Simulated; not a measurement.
# YC (built on the sites of a database entry of ScC): phonons and vibrational spectra, part 2 of 2

Task: relax YC (built on the sites of a database entry of ScC), then find its harmonic phonons.

DFT PBEsol, scalar-relativistic, plane waves, PseudoDojo norm-conserving pseudopotentials.

So far. Step 3 (Relaxing to small forces for the phonons): The forces vanish by symmetry and the pressure is 0.000 GPa, within the tolerances set. The cell now holds 15.93 Å³/atom. Step 4 (Zone-centre response): Before it was imposed, the acoustic sum rule was missed by 2.3e-4 eV/Å². Small misses are needed for a sound result but don't prove that mesh and cutoff are converged. The lowest optical mode is real, 358 cm⁻¹. The relaxed cell has a = 5.033 Å (conventional setting).

The structure was built from a prototype and need not be the compound's stable phase.

## Step 5: Response at finite wavevector (continued)

Phonopy on the run's constants, 19x19x19 mesh, Gaussian sigma 3.5 cm-1. Interpolated from a 4×4×4 q mesh. Table of partial phonon density of states by wavenumber; read off at these points; values in 1/cm⁻¹/cell:

| wavenumber (cm⁻¹) | C | Y |
| --- | --- | --- |
| -10.0 | 0 | 0 |
| 0.0 | 7.4e-6 | 4.0e-5 |
| 10.0 | 1.0e-5 | 7.2e-5 |
| 20.0 | 5.2e-5 | 3.9e-4 |
| 30.0 | 1.0e-4 | 7.2e-4 |
| 40.0 | 1.6e-4 | 0.00112 |
| 50.0 | 2.0e-4 | 0.00139 |
| 60.0 | 2.6e-4 | 0.00179 |
| 70.0 | 2.5e-4 | 0.00182 |
| 80.0 | 4.5e-4 | 0.00326 |
| 90.0 | 3.5e-4 | 0.00276 |
| 100.0 | 6.8e-4 | 0.00566 |
| 110.0 | 5.5e-4 | 0.00519 |
| 120.0 | 0.00126 | 0.0108 |
| 130.0 | 0.00226 | 0.0187 |
| 140.0 | 0.00245 | 0.0249 |
| 150.0 | 0.00202 | 0.0397 |
| 155.6 | 0.00216 | 0.0575 |
| 160.0 | 0.00112 | 0.0380 |
| 170.0 | 8.3e-4 | 0.0211 |
| 180.0 | 6.6e-4 | 0.0176 |
| 190.0 | 3.6e-4 | 0.0132 |
| 200.0 | 5.0e-4 | 0.0248 |
| 207.7 | 6.1e-4 | 0.0365 |
| 210.0 | 5.6e-4 | 0.0362 |
| 220.0 | 1.5e-4 | 0.0106 |
| 230.0 | 1.7e-5 | 0.00375 |
| 240.0 | 1.1e-5 | 9.9e-5 |
| 250.0 | 0.00146 | 4.4e-5 |
| 260.0 | 0.00591 | 2.0e-4 |
| 270.0 | 0.0230 | 0.00111 |
| 275.2 | 0.0272 | 0.00151 |
| 280.0 | 0.0246 | 0.00151 |
| 290.0 | 0.0195 | 0.00142 |
| 300.0 | 0.0157 | 0.00126 |
| 310.0 | 0.0273 | 0.00277 |
| 320.0 | 0.0319 | 0.00290 |
| 330.0 | 0.0217 | 0.00164 |
| 340.0 | 0.0128 | 8.6e-4 |
| 350.0 | 0.00905 | 6.4e-4 |
| 360.0 | 0.00579 | 2.2e-4 |
| 370.0 | 0.00793 | 1.7e-4 |
| 380.0 | 0.0140 | 1.9e-4 |
| 390.0 | 0.0230 | 1.6e-4 |
| 391.7 | 0.0236 | 1.5e-4 |
| 400.0 | 0.0183 | 1.1e-4 |
| 410.0 | 0.00877 | 3.1e-5 |
| 420.0 | 0.00589 | 1.0e-5 |
| 430.0 | 0.00392 | 0 |
| 440.0 | 0.00212 | 0 |
| 450.0 | 0.00107 | 0 |
| 460.0 | 7.4e-5 | 0 |
| 470.0 | 0 | 0 |

Second derivatives of the energy by pair, one row for each kind of neighbour of each atom listed. Each entry sums the pair over the periodic images of the supercell that the q mesh stands for, and in a polar crystal it holds the long-range dipole part too. Force constants by pair, by row:

```
atom  neighbour  distance (Å)  third of the trace (eV/Å²)  along the pair's line (eV/Å²)
  Y1     itself             0                       10.33                              –
  Y1          C         2.516                     -0.6502                         -1.324
  Y1          Y         3.559                     -0.4825                         -1.477
  Y1          C         4.358                      0.0719                         0.2684
  Y1          Y         5.033                      0.0132                         0.1127
  Y1          C         5.627                      -0.058                         -0.116
  Y1          Y         6.164                     -0.0162                        -0.1091
  Y1          Y         7.117                      0.0651                         0.1414
  C2     itself             0                       4.797                              –
  C2          Y         2.516                     -0.6502                         -1.324
  C2          C         3.559                     -0.0494                        -0.6279
  C2          Y         4.358                      0.0719                         0.2684
  C2          C         5.033                     -0.1127                        -0.0703
  C2          Y         5.627                      -0.058                         -0.116
  C2          C         6.164                     -0.0011                         -0.033
  C2          C         7.117                      0.0835                         0.2192
```

Harmonic thermodynamic functions per atom, from the density of states. Interpolated from a 4×4×4 q mesh. Thermodynamic functions, by row:

```
T (K)  F_vib (meV/atom)  S (J/mol-atom/K)  C_V (J/mol-atom/K)
    0             45.93                 0                   0
   50             45.78             1.113               3.138
  100             44.12             5.649               10.66
  200             32.73              16.1               19.02
  300             11.52             24.46               21.95
  400            -17.34             30.97               23.18
  500            -52.25             36.21               23.79
  600            -92.11             40.58               24.13
  700            -136.2             44.32               24.34
  800            -183.8             47.58               24.48
  900            -234.7             50.47               24.57
 1000            -288.3             53.06               24.64
```

Harmonic mean-square displacement, third of the trace. Interpolated from a 4×4×4 q mesh. Mean square displacements, by row:

```
T (K)  Y1 U_eq (Å²)  C2 U_eq (Å²)
    0       0.00124       0.00467
  100       0.00183       0.00525
  300        0.0044       0.00913
  600       0.00858       0.01666
```

Symmetry leaves 8 wavevectors to solve. The lowest mode among them, the acoustic zeros apart, lies at q = (0, 0.25, 0.25) and is real, 104 cm⁻¹.

## Step 6: Isotope substitution

An isotope changes the mass and not the force constants, so no new electronic calculation is needed; the shifts show which modes move this element.

The same force constants with the mass of C changed from 12.011 to 13.003 u (phonopy, no LO-TO term). Both lists are sorted by frequency; levels can cross, so a row need not hold one and the same mode. Modes under 3 cm⁻¹ are left out. Isotope shifts, by row:

| q | rank | natural mass (cm⁻¹) | changed mass (cm⁻¹) |
| --- | --- | --- | --- |
| 0 0 0 | 4 | 358 | 345.8 |
| 0 0 0 | 5 | 358 | 345.8 |
| 0 0 0 | 6 | 358 | 345.8 |
| 0 0 0.25 | 1 | 106.9 | 106.5 |
| 0 0 0.25 | 2 | 106.9 | 106.5 |
| 0 0 0.25 | 3 | 167.4 | 167.1 |
| 0 0 0.25 | 4 | 276.6 | 266.9 |
| 0 0 0.25 | 5 | 276.6 | 266.9 |
| 0 0 0.25 | 6 | 359.8 | 346.5 |
| 0 0 -0.5 | 1 | 159.7 | 159.7 |
| 0 0 -0.5 | 2 | 159.7 | 159.7 |
| 0 0 -0.5 | 3 | 214 | 214 |
| 0 0 -0.5 | 4 | 323.9 | 311.3 |
| 0 0 -0.5 | 5 | 323.9 | 311.3 |
| 0 0 -0.5 | 6 | 455.7 | 437.9 |
| 0 0.25 0.25 | 1 | 104.1 | 103.6 |
| 0 0.25 0.25 | 2 | 104.1 | 103.6 |
| 0 0.25 0.25 | 3 | 180.7 | 180.6 |
| 0 0.25 0.25 | 4 | 336.2 | 323.7 |
| 0 0.25 0.25 | 5 | 336.2 | 324.6 |
| 0 0.25 0.25 | 6 | 336.7 | 324.6 |

A mode of this element alone would shift by -3.89 %. The highest zone-centre frequency without the field goes from 358.0 to 345.8 cm⁻¹ (-3.4 %). The product of the frequency ratios over all optical modes at Γ is 0.901; the product rule, (m/m′)^(3k/2) (M′/M)^(3/2) with k = 1 such atoms and M the mass of the cell, gives 0.901.

## Step 7: Summary of results

```yaml
space_group_after_relaxation_within_0p01_a: Fm-3m
volume_per_atom: 15.9 Å³
electronic_character: no gap on this mesh
highest_optical_mode_at_the_zone_centre_no_lo_to_term: 358 cm⁻¹
lowest_optical_zone_centre_mode: 358 cm⁻¹
lowest_mode_on_the_q_mesh_acoustic_modes_at_gamma_apart: 104 cm⁻¹
highest_frequency_on_the_path_or_at_a_solved_wavevector: 456 cm⁻¹
zero_point_energy_per_atom: 45.9 meV
heat_capacity_at_300_k: 22.0 J/(mol atoms K)
vibrational_entropy_at_300_k: 24.5 J/(mol atoms K)
debye_temperature_second_moment: 492 K
imaginary_modes_on_the_4x4x4_q_mesh: none
```

In words: The structure is a minimum as far as tested: no mode is imaginary at the 8 irreducible wavevectors of the 4×4×4 mesh, and the softest away from the acoustic zeros lies at 104 cm⁻¹. The optical modes at Γ form one degenerate level at 358 cm⁻¹. The highest mode in this list at Γ, 358.0 cm⁻¹, is mostly motion of C (88 % of the kinetic energy). With no gap, or one that is small against the smearing, the frequencies hang on the k mesh and the smearing, most of all near Kohn anomalies. The phonon runs are without spin polarisation, although the cell has an odd electron count. A phonon run warned that its eigensolver left some bands unconverged in a pass. The starting cell was built on a prototype and not taken from a measurement, so the phase need not exist. These are harmonic frequencies at zero temperature: anharmonic shifts, linewidths and thermal expansion are left out.

Wall times in the study that this comes from, which may hold more runs than are used here (PBEsol, YC, 2 atoms, cutoff 1115.7 eV), all on 4 threads of Arm Neoverse N1, shared host:

| run | k-mesh | q-mesh | runs | wall time |
| --- | --- | --- | --- | --- |
| SCF | 6×6×6 | – | 1 | 2.1 s |
| cell relaxation | 12×12×12 | – | 2 | 20 to 30 s each |
| DFPT phonons | 12×12×12 | – | 1 | 40 s |
| DFPT phonons | 12×12×12 | 4×4×4 | 1 | 11 min |

[Logs are printed without paths, hosts, clocks, repeated set-up lines and the standing remarks that a program may print on its own settings, such as how far it seeks lower states.]

[Hosts, paths, dates, database ids (printed as entryN), source tags and the programs' standing remarks are cut or masked in the printed files.]
